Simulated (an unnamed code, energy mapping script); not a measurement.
## MnO in the rock-salt structure: exchange couplings from total energies

How strongly do the moments of MnO in the rock-salt structure couple under PBE+U (4.8 eV)? The plan is to run several orders and fit a Heisenberg model.

Main program and level: unnamed code; PBE with U = 4.8 eV on Mn d, ortho-atomic projectors, SCF threshold 1e-05 eV, k-point spacing 0.4 1/Å; plane waves, U on orthogonalised atomic orbitals unless named otherwise, collinear spin, no spin–orbit coupling.

**1. Starting point**

The structure is cubic, space group Fm-3m (No. 225). Conventional cell: a = 4.539 Å, b = 4.539 Å, c = 4.539 Å, α = 90.00°, β = 90.00°, γ = 90.00°. Mn has 6 O at 2.27 Å nearest. Nearest to O lie 6 Mn at 2.27 Å. rocksalt prototype, lattice guessed from radii. Farther neighbours and most contacts between anions are not listed.

This cell was built for the study (rocksalt prototype, lattice guessed from radii), not taken from an experiment; the compound need not form in this structure.

The cell was relaxed beforehand in the unnamed code under PBE with U = 4 eV on Mn d, ortho-atomic projectors, from parallel moments.

The U corrects the self-interaction that lets semilocal functionals spread d and f electrons too far. Its value here is typed, not computed. Settings are also changed on purpose: SCF threshold 1e-05 eV, k-point spacing 0.4 1/Å.

**2. One set of occupation matrices for all orders**

A corrected shell can settle in several orbital fillings. One parallel run, with an occupation width a fifth wider than the orders use, therefore is to supply the occupation matrices. All orders start from them.

input.yaml reads:

```yaml
crystal:
  lattice:
    - [0.0, 2.269462111, 2.269462111]
    - [2.269462111, 0.0, 2.269462111]
    - [2.269462111, 2.269462111, 0.0]
  atoms:
    - { symbol: Mn, position: [0.0, 0.0, 0.0], spin: 4.5 }
    - { symbol: O, position: [0.5, 0.5, 0.5] }
magnetization:
  spin_polarized: true
kpoints:
  mp_grid: { grid: [6, 6, 6] }
hamiltonian:
  xc: pbe
  hubbard:
    sites: [{ species: Mn, l: d, u_eff: 4.8 }]
    projectors: ortho-atomic
scf:
  occupations: { method: fermi_dirac, width: 0.06 }
  convergence: { dr2_threshold: 1.0e-05 }
output:
  eigenvalues: true
```

Launch:

```console
$ dft run input.yaml --threads 4 --pin off --max-ram 8192MiB --backend cpu --events-out ev --progress --plain --runs-dir out
```

Numbers of over 12 decimals in the logs are rounded to 6 here.

Output:

```text
Engine: dft, aarch64-unknown-linux-gnu
Pseudopotentials: kind: paw
Pseudopotential: Mn, paw, valence charge 15, recommended cutoff 420 eV (normal), Mn.paw
Pseudopotential: O, paw, valence charge 6, recommended cutoff 420 eV (normal), O.paw
Functional definition: PBE
  parameter kappa = 0.804
  parameter beta = 0.066725
  exchange = pbe_x(kappa = kappa, mu = beta*pi^2/3)
  correlation = pbe_c(beta = beta)
Crystal: 2 atoms, lattice volume = 23.378 Å³
Basis set: ecut = 420 eV, 459 PW (Γ)
Bands: 17, of which v1, the nominal top of the filled ones, is band 11 counted from 1 (10 counted from 0)
Symmetry: 48 space group operations
Space group: Fm-3m (ITA 225), of the structure as read, at distance tolerance 2.9e-5 Å
Magnetic group: BNS 225.116 (UNI 1618), of the structure as read, at distance tolerance 2.9e-5 Å
k-points: 16 of 216
Non-local potential: Mn, projectors of the file, l = 0: 3, l = 1: 2, l = 2: 3, l = 3: 1
Non-local potential: O, projectors of the file, l = 0: 2, l = 1: 2, l = 2: 1
PAW form: soft (Blöchl's): semilocal exchange-correlation on the pseudo side does not see the compensation charge
PAW one-centre angular grid: Mn, 590 points (default); XC on 64 Gauss nodes
PAW one-centre angular grid: O, 110 points (default); XC on 64 Gauss nodes
Initial density: superposition of atomic densities (chi_scale 0.1, normalization cell, long waves kept (reshape's long-wave potential 0.00 eV rms))
Starting moments: Σ|m| = 4.5 μB on 1 of 2 sites
Initial wavefunctions: pseudopotential atomic-orbital guess
Functional: x = pbe(κ = 0.804, μ = 0.219515), c = pbe(β = 0.066725)
SCF iter   1: F=—  HF=-4466.138297 eV  |F-HF|=—  |Δ(HF+E_count)|=         —  Δρ=1.09e-1 (↑1.09e-1 ↓7.14e-2)  dr2=5.14e0  dr2_m=3.59e-1  M=4.989 μB ∫|m|=4.989 μB  β_m=1.00  ethr=3.10e-3  ⟨swp⟩=3.7  Hψ=2215  notcnv=0
preconditioner: auto → none  [insulator: Δε(μ)=0.173 eV  Ē_g=13.584 eV  σ=0.060 eV  W_gap=0.55  n_scr=8 (ndim 8)  ℏωp=27.7 eV  f_vac=0.000  D(μ)=0.15/eV (n_scr^D=0)  ε∞_Penn≈5.2]
SCF iter   2: F=—  HF=-4465.193908 eV  |F-HF|=—  |Δ(HF+E_count)|=   9.44e-1  Δρ=2.72e-2 (↑2.42e-2 ↓2.72e-2)  dr2=4.67e-1  dr2_m=3.29e-2  M=5.000 μB ∫|m|=5.000 μB  β_m=1.00  ethr=3.10e-3  ⟨swp⟩=2.8  Hψ=1404  notcnv=0  defer=30
SCF iter   3: F=—  HF=-4465.256343 eV  |F-HF|=—  |Δ(HF+E_count)|=   6.24e-2  Δρ=1.15e-2 (↑1.15e-2 ↓1.02e-2)  dr2=7.18e-2  dr2_m=1.04e-3  M=5.000 μB ∫|m|=5.000 μB  β_m=1.00  ethr=2.22e-3  ⟨swp⟩=2.0  Hψ=865  notcnv=0  defer=30
SCF iter   4: F=—  HF=-4465.345440 eV  |F-HF|=—  |Δ(HF+E_count)|=   8.91e-2  Δρ=6.74e-3 (↑6.74e-3 ↓5.41e-3)  dr2=1.26e-2  dr2_m=4.47e-4  M=5.000 μB ∫|m|=5.000 μB  β_m=0.30  ethr=3.42e-4  ⟨swp⟩=2.7  Hψ=897  notcnv=0  defer=30
Mixer restart at iter 4: flushing history
[...]
SCF iter   7: F=—  HF=-4465.422305 eV  |F-HF|=—  |Δ(HF+E_count)|=   2.60e-3  Δρ=3.97e-4 (↑3.43e-4 ↓3.97e-4)  dr2=6.38e-5  dr2_m=1.38e-5  M=5.000 μB ∫|m|=5.000 μB  β_m=0.52  ethr=2.74e-5  ⟨swp⟩=2.0  Hψ=873  notcnv=0  defer=30
SCF iter   8: F=—  HF=-4465.422313 eV  |F-HF|=—  |Δ(HF+E_count)|=   8.42e-6  Δρ=1.51e-4 (↑1.51e-4 ↓1.34e-4)  dr2=1.03e-6  dr2_m=3.84e-6  M=5.000 μB ∫|m|=5.000 μB  β_m=0.64  ethr=4.76e-8  ⟨swp⟩=6.0  Hψ=2664  notcnv=0
iter 9 met the thresholds in force, and the SCF goes on: an eigenvalue changes by 1.81 meV, over its tolerance of 0.50 meV (output.eigenvalues, Limitations)
SCF iter   9: F=-4465.422318 eV  HF=-4465.422318 eV  |F-HF|=9.70e-8  |Δ(HF+E_count)|=   4.81e-6  Δρ=4.86e-5 (↑4.86e-5 ↓4.19e-5)  dr2=1.32e-7  dr2_m=3.79e-7  M=5.000 μB ∫|m|=5.000 μB  β_m=0.76  ethr=4.90e-9  ⟨swp⟩=4.0  Hψ=1937  notcnv=0
SCF iter  10: F=-4465.422318 eV  HF=-4465.422318 eV  |F-HF|=2.04e-8  |Δ(HF+E_count)|=   2.14e-7  Δρ=1.94e-5 (↑1.71e-5 ↓1.94e-5)  dr2=1.21e-8  dr2_m=6.69e-8  M=5.000 μB ∫|m|=5.000 μB  ethr=6.28e-10  ⟨swp⟩=1.4  Hψ=1770  notcnv=0
SCF 1 converged in 10 iterations: F = -4465.422318 eV  dr2 = 1.21e-8
[...]
SCF converged after 10 iterations
an eigenvalue changed by more than its tolerance at an iteration that met the thresholds in force, so the SCF went on 1 time: the last check found none over its tolerance
Magnetization: 5.0000 μB (13.0000 up, 8.0000 down)
Absolute magnetization: 5.0000 μB (∫|ρ↑−ρ↓|, with the PAW one-centre terms)
Spin contamination: 0.0070 ħ² per cell (⟨S²⟩ above its minimum at these occupations)
Per-site moments (μB) at R_I (Å): [(4.342866, 0.936153), (0.137379, 0.936153)]
Free energy (F): -4465.422318 eV
Harris-Foulkes:  -4465.422318 eV  (|F-HF|=2.04e-8)
Internal energy: -4465.421203 eV  (E = F + TS)
E sigma→0 (E₀):  -4465.421761 eV
Entropy (-TS):   -0.001115 eV (-0.557 meV/atom)
Fermi energy:    11.649228 eV
--- Per-component energies (eV) ---
  E_band       = -279.860923
  E_kinetic    = 471.612582
  E_local      = -2300.762393  (includes V_loc(G=0)·N_el)
  E_nonlocal   = 303.247642
  E_hartree    = 919.279727
  E_xc         = -184.024620
  E_vxc        = -235.014904  (∫ρ·V_xc dr)
  E_hubbard    = 0.585064  (on-site DFT+U / exact-exchange correction)
  E_vhub       = -11.397496  (the Hubbard potential's part of the band-sum identity)
  E_paw        = -1466.045213  (= ΣΔE_a)
  E_vpaw       = -346.101757  (= ΣTr[D̂ρ^β])
  E_aug_tail   = 0.002410  (compensation charges beyond the density's cutoff)
  E_ewald      = -2209.316404
  E_smearing   = -0.001115  (= −TS)
  E_closure    = -0.000000  (closes the sum)
  Σ components = -4465.422318   (vs F -4465.422318, Δ=0.00e0)
--- Band table (eV; the first three rows and the last of 32) ---
  k-point 0 ↑: bands = [... 7 lower, 6.4711, 6.9497, 6.9497, 9.2435, 9.2435, 9.2435, 11.5750, 26.0224, ... 2 higher]
  k-point 1 ↑: bands = [... 7 lower, 6.2177, 6.7465, 6.7465, 8.3213, 9.9832, 9.9832, 13.2309, 23.4378, ... 2 higher]
  k-point 2 ↑: bands = [... 7 lower, 5.4481, 7.0796, 7.0796, 8.3148, 11.0301, 11.0301, 15.1260, 20.5774, ... 2 higher]
  k-point 15 ↓: bands = [... 7 lower, 8.0292, 14.8931, 16.2291, 16.3721, 16.7409, 16.8869, 20.1310, 21.2574, ... 2 higher]
Occupation matrices written to <dir>
```

It took 0.55 s on 4 threads of Arm Neoverse V2, shared host; peak memory 0.26 GiB; 1.4 s of CPU time.

Reading the cycles: dr2 is the Hartree energy of the density residual (eV), the measure of convergence; HF is the Harris–Foulkes estimate of the energy, which meets the free energy F at convergence.

Residual by cycle:

cycle, log10 residual and a bar from the least value:
```
        1        0.7 ##############################
        2       -0.3 ##########################
        3       -1.1 ########################
        4       -1.9 #####################
        5       -2.2 ####################
        6       -2.0 #####################
        7       -4.2 #############
        8       -6.0 #######
        9       -6.9 ####
       10       -7.9
```

The run finished with changed settings (dr2 = 1e-05 and spacing = 0.4); it serves as a test.

**3. Order 1: parallel, cell A of 4 atoms**

The parallel order is the zero of energy for this cell and mesh.

input.yaml reads:

```yaml
crystal:
  lattice:
    - [0.0, -2.269462111, -2.269462111]
    - [0.0, 2.269462111, -2.269462111]
    - [4.538924222, 0.0, 0.0]
  atoms:
    - { symbol: Mn, position: [0.5, 0.5, 0.5], spin: 4.5 }
    - { symbol: Mn, position: [0.0, 0.0, 0.0], spin: 4.5 }
    - { symbol: O, position: [0.5, 0.5, 0.0] }
    - { symbol: O, position: [0.0, 0.0, 0.5] }
magnetization:
  spin_polarized: true
kpoints:
  mp_grid: { grid: [5, 5, 4] }
hamiltonian:
  xc: pbe
  hubbard:
    sites:
      - { species: Mn, l: d, u_eff: 4.8 }
      - { site: 0, l: d, u_eff: 4.8, starting_ns: [{ spin: up, occupation_matrix: mn1_major }, { spin: down, occupation_matrix: mn1_minor }] }
      - { site: 1, l: d, u_eff: 4.8, starting_ns: [{ spin: up, occupation_matrix: mn1_major }, { spin: down, occupation_matrix: mn1_minor }] }
    projectors: ortho-atomic
    occupation_matrices:
      mn1_major:
        matrix:
          - [0.995, 0.0, 0.0, 0.0, 0.0]
          - [0.0, 0.999, 0.0, 0.0, 0.0]
          - [0.0, 0.0, 0.999, 0.0, 0.0]
          - [0.0, 0.0, 0.0, 0.995, 0.0]
          - [0.0, 0.0, 0.0, 0.0, 0.999]
      mn1_minor:
        matrix:
          - [0.084, 0.0, 0.0, 0.0, 0.0]
          - [0.0, 0.027, 0.0, 0.0, 0.0]
          - [0.0, 0.0, 0.027, 0.0, 0.0]
          - [0.0, 0.0, 0.0, 0.084, 0.0]
          - [0.0, 0.0, 0.0, 0.0, 0.027]
scf:
  occupations: { method: fermi_dirac, width: 0.05 }
  convergence: { dr2_threshold: 1.0e-05 }
output:
  eigenvalues: true
```

Output:

```text
[...]
Crystal: 4 atoms, lattice volume = 46.755 Å³
Basis set: ecut = 420 eV, 919 PW (Γ)
Bands: 31, of which v1, the nominal top of the filled ones, is band 21 counted from 1 (20 counted from 0)
Symmetry: 32 space group operations
[...]
k-points: 18 of 100
[...]
Starting moments: Σ|m| = 9 μB on 2 of 4 sites
[...]
SCF iter   1: F=—  HF=-8932.380151 eV  |F-HF|=—  |Δ(HF+E_count)|=         —  Δρ=1.09e-1 (↑1.09e-1 ↓7.25e-2)  dr2=1.04e1  dr2_m=7.18e-1  M=9.998 μB ∫|m|=9.998 μB  β_m=1.00  ethr=3.10e-3  ⟨swp⟩=4.5  Hψ=3739  notcnv=0
[...]
SCF iter  10: F=-8930.843153 eV  HF=-8930.843153 eV  |F-HF|=4.69e-8  |Δ(HF+E_count)|=   3.40e-7  Δρ=1.84e-5 (↑1.52e-5 ↓1.84e-5)  dr2=1.21e-8  dr2_m=1.17e-7  M=10.000 μB ∫|m|=10.000 μB  ethr=6.00e-10  ⟨swp⟩=1.9  Hψ=3437  notcnv=0
SCF 1 converged in 10 iterations: F = -8930.843153 eV  dr2 = 1.21e-8
[...]
SCF converged after 10 iterations
[...]
Magnetization: 10.0000 μB (26.0000 up, 16.0000 down)
Absolute magnetization: 10.0000 μB (∫|ρ↑−ρ↓|, with the PAW one-centre terms)
[...]
Per-site moments (μB) at R_I (Å): [(4.343061, 0.936153), (4.343061, 0.936153), (0.138308, 0.936153), (0.138308, 0.936153)]
Free energy (F): -8930.843153 eV
[...]
Internal energy: -8930.841784 eV  (E = F + TS)
E sigma→0 (E₀):  -8930.842469 eV
Entropy (-TS):   -0.001370 eV (-0.342 meV/atom)
Fermi energy:    11.549744 eV
[...]
--- Specified on-site occupations, and those of the state reported ---
  electrons in the specified blocks: 10.4720 specified, 10.4740 found
  site 0 (l=d) ↑: largest change of an orbital's occupation 0.0006; electrons 4.9870 specified, 4.9887 found; spectral distance 0.0008
[...]
site 0 (l=d) ↓: largest change of an orbital's occupation 0.0004; electrons 0.2490 specified, 0.2484 found; spectral distance 0.0006
[...]
--- Band table (eV; the first three rows and the last of 36) ---
  k-point 0 ↑: bands = [... 17 lower, 7.3175, 7.4752, 7.4752, 7.8563, 8.2026, 8.2026, 9.2449, 9.2449, ... 6 higher]
  k-point 1 ↑: bands = [... 17 lower, 7.0055, 7.0055, 7.2626, 8.5375, 8.7343, 8.7343, 9.1413, 9.3056, ... 6 higher]
  k-point 2 ↑: bands = [... 17 lower, 6.5847, 7.1318, 7.1318, 9.0533, 9.0533, 9.2270, 9.2270, 9.2270, ... 6 higher]
  k-point 17 ↓: bands = [... 17 lower, 15.7622, 15.8034, 15.8034, 16.3276, 16.3276, 16.7769, 16.7769, 17.0280, ... 6 higher]
Occupation matrices written to <dir>
```

Elapsed: 1.1 s, on 4 threads; peak memory 0.31 GiB.

The run ends ferromagnetic.

**4. Run 2 (compensated +−; cell A, 4 atoms)**

This order reverses 8 of the 12 neighbours at 3.21 Å, 0 of the 6 neighbours at 4.54 Å and 16 of the 24 neighbours at 5.56 Å, counted for an average magnetic atom.

input.yaml, as its differences from that of step 3:

```diff
@@ -7,3 +7,3 @@
     - { symbol: Mn, position: [0.5, 0.5, 0.5], spin: 4.5 }
-    - { symbol: Mn, position: [0.0, 0.0, 0.0], spin: 4.5 }
+    - { symbol: Mn, position: [0.0, 0.0, 0.0], spin: -4.5 }
     - { symbol: O, position: [0.5, 0.5, 0.0] }
@@ -20,3 +20,3 @@
       - { site: 0, l: d, u_eff: 4.8, starting_ns: [{ spin: up, occupation_matrix: mn1_major }, { spin: down, occupation_matrix: mn1_minor }] }
-      - { site: 1, l: d, u_eff: 4.8, starting_ns: [{ spin: up, occupation_matrix: mn1_major }, { spin: down, occupation_matrix: mn1_minor }] }
+      - { site: 1, l: d, u_eff: 4.8, starting_ns: [{ spin: up, occupation_matrix: mn1_minor }, { spin: down, occupation_matrix: mn1_major }] }
     projectors: ortho-atomic
```

Output:

```text
[...]
Crystal: 4 atoms, lattice volume = 46.755 Å³
Basis set: ecut = 420 eV, 919 PW (Γ)
Bands: 31, of which v1, the nominal top of the filled ones, is band 21 counted from 1 (20 counted from 0)
Symmetry: 16 space group operations
[...]
k-points: 18 of 100
[...]
Starting moments: Σ|m| = 9 μB on 2 of 4 sites
Starting magnetic order: antiferromagnet; a translation exchanges its spin sublattices: spin-degenerate at every k-point
[...]
SCF iter   1: F=—  HF=-8932.477945 eV  |F-HF|=—  |Δ(HF+E_count)|=         —  Δρ=9.17e-2 (↑9.17e-2 ↓9.17e-2)  dr2=1.07e1  dr2_m=5.76e-1  M=0.000 μB ∫|m|=9.436 μB  β_m=1.00  ethr=3.10e-3  ⟨swp⟩=4.3  Hψ=1934  notcnv=0
[...]
SCF iter  10: F=-8930.923462 eV  HF=-8930.923462 eV  |F-HF|=5.82e-8  |Δ(HF+E_count)|=   1.03e-7  Δρ=1.25e-5 (↑1.25e-5 ↓1.25e-5)  dr2=4.30e-9  dr2_m=6.46e-8  M=0.000 μB ∫|m|=9.741 μB  ethr=1.27e-9  ⟨swp⟩=2.0  Hψ=1698  notcnv=0
SCF 1 converged in 10 iterations: F = -8930.923462 eV  dr2 = 4.30e-9
[...]
SCF converged after 10 iterations
[...]
Magnetization: 0.0000 μB (21.0000 up, 21.0000 down)
Absolute magnetization: 9.7411 μB (∫|ρ↑−ρ↓|, with the PAW one-centre terms)
[...]
Per-site moments (μB) at R_I (Å): [(4.335908, 0.936153), (-4.335908, 0.936153), (-0.044912, 0.936153), (0.044912, 0.936153)]
Free energy (F): -8930.923462 eV
[...]
Internal energy: -8930.923435 eV  (E = F + TS)
E sigma→0 (E₀):  -8930.923449 eV
Entropy (-TS):   -0.000027 eV (-0.007 meV/atom)
Fermi energy:    11.824957 eV
[...]
--- Specified on-site occupations, and those of the state reported ---
  electrons in the specified blocks: 10.4720 specified, 10.4714 found
[...]
--- Band table (eV; the first three rows and the last of 36) ---
  k-point 0 ↑: bands = [... 17 lower, 8.3659, 9.3684, 9.3708, 9.3708, 12.1489, 14.5977, 15.8845, 15.9142, ... 6 higher]
  k-point 1 ↑: bands = [... 17 lower, 8.5692, 9.0826, 9.3733, 9.3733, 13.4828, 14.5708, 15.9094, 15.9244, ... 6 higher]
  k-point 2 ↑: bands = [... 17 lower, 8.7285, 9.1073, 9.3874, 9.3874, 14.5439, 15.0234, 15.6217, 15.9045, ... 6 higher]
  k-point 17 ↓: bands = [... 17 lower, 8.2139, 8.4290, 8.5559, 10.4234, 15.6929, 15.7747, 16.2238, 16.7250, ... 6 higher]
Occupation matrices written to <dir>
```

Wall time 0.72 s (4 threads); peak memory 0.32 GiB; 2.3 s of CPU time.

The run ends antiferromagnetic, 40.49 meV a magnetic atom below the parallel order of its cell.

**5. Order 3: parallel, cell B of 4 atoms**

A new cell needs its own zero of energy.

This run holds the same structure in another cell (c 4.539 → 5.559 Å, α 90.0 → 73.2°, β 90.0 → 73.2°, γ 90.0 → 60.0°).

input.yaml reads:

```yaml
crystal:
  lattice:
    - [0.0, -2.269462111, -2.269462111]
    - [-2.269462111, 0.0, -2.269462111]
    - [2.269462111, 2.269462111, -4.538924222]
  atoms:
    - { symbol: Mn, position: [0.5, 0.5, 0.5], spin: 4.5 }
    - { symbol: Mn, position: [0.0, 0.0, 0.0], spin: 4.5 }
    - { symbol: O, position: [0.75, 0.75, 0.75] }
    - { symbol: O, position: [0.25, 0.25, 0.25] }
magnetization:
  spin_polarized: true
kpoints:
  mp_grid: { grid: [6, 6, 6] }
hamiltonian:
  xc: pbe
  hubbard:
    sites:
      - { species: Mn, l: d, u_eff: 4.8 }
      - { site: 0, l: d, u_eff: 4.8, starting_ns: [{ spin: up, occupation_matrix: mn1_major }, { spin: down, occupation_matrix: mn1_minor }] }
      - { site: 1, l: d, u_eff: 4.8, starting_ns: [{ spin: up, occupation_matrix: mn1_major }, { spin: down, occupation_matrix: mn1_minor }] }
    projectors: ortho-atomic
    occupation_matrices:
      mn1_major:
        matrix:
          - [0.995, 0.0, 0.0, 0.0, 0.0]
          - [0.0, 0.999, 0.0, 0.0, 0.0]
          - [0.0, 0.0, 0.999, 0.0, 0.0]
          - [0.0, 0.0, 0.0, 0.995, 0.0]
          - [0.0, 0.0, 0.0, 0.0, 0.999]
      mn1_minor:
        matrix:
          - [0.084, 0.0, 0.0, 0.0, 0.0]
          - [0.0, 0.027, 0.0, 0.0, 0.0]
          - [0.0, 0.0, 0.027, 0.0, 0.0]
          - [0.0, 0.0, 0.0, 0.084, 0.0]
          - [0.0, 0.0, 0.0, 0.0, 0.027]
scf:
  occupations: { method: fermi_dirac, width: 0.05 }
  convergence: { dr2_threshold: 1.0e-05 }
output:
  eigenvalues: true
```

Output:

```text
[...]
Crystal: 4 atoms, lattice volume = 46.755 Å³
Basis set: ecut = 420 eV, 923 PW (Γ)
Bands: 31, of which v1, the nominal top of the filled ones, is band 21 counted from 1 (20 counted from 0)
Symmetry: 24 space group operations
[...]
k-points: 32 of 216
[...]
Starting moments: Σ|m| = 9 μB on 2 of 4 sites
[...]
k-point 0 ↑: bands = [... 17 lower, 6.9510, 7.2727, 7.2727, 8.5881, 9.2440, 9.2440, 9.2441, 11.4791, ... 6 higher]
  k-point 1 ↑: bands = [... 17 lower, 6.7972, 7.2207, 7.2207, 8.5026, 8.8326, 9.4742, 9.4742, 11.3616, ... 6 higher]
  k-point 2 ↑: bands = [... 17 lower, 6.7486, 7.0821, 7.0821, 8.3167, 8.3226, 9.9841, 9.9841, 11.0312, ... 6 higher]
  k-point 31 ↓: bands = [... 17 lower, 15.5618, 16.1218, 16.1218, 16.4177, 16.4177, 16.6878, 16.6878, 17.0938, ... 6 higher]
Occupation matrices written to <dir>
[key lines of the parts left out:]
SCF converged after 10 iterations
Magnetization: 10.0000 μB (26.0000 up, 16.0000 down)
Free energy (F): -8930.845150 eV
Fermi energy:    11.625315 eV
```

Wall time 1.6 s (4 threads); peak memory 0.36 GiB; 5.8 s of CPU time.

The run ends ferromagnetic. For each magnetic atom its energy differs from the parallel run of the first cell by -1.10 meV, an error that one common reference would have brought in.

[end of part 1 of 3]

[Logs and program files are shortened in this print: banners, set-up blocks, solver, clock and traceback lines can be left out without a mark of their own.]

[Logs are printed without paths, hosts, clocks, repeated set-up lines and the standing remarks that a program may print on its own settings, such as how far it seeks lower states.]

[Hosts, paths, dates, database ids (printed as entryN), source tags and the programs' standing remarks are cut or masked in the printed files.]

[Where a cell is said to come from a database of computed structures, the database is the Materials Project.]
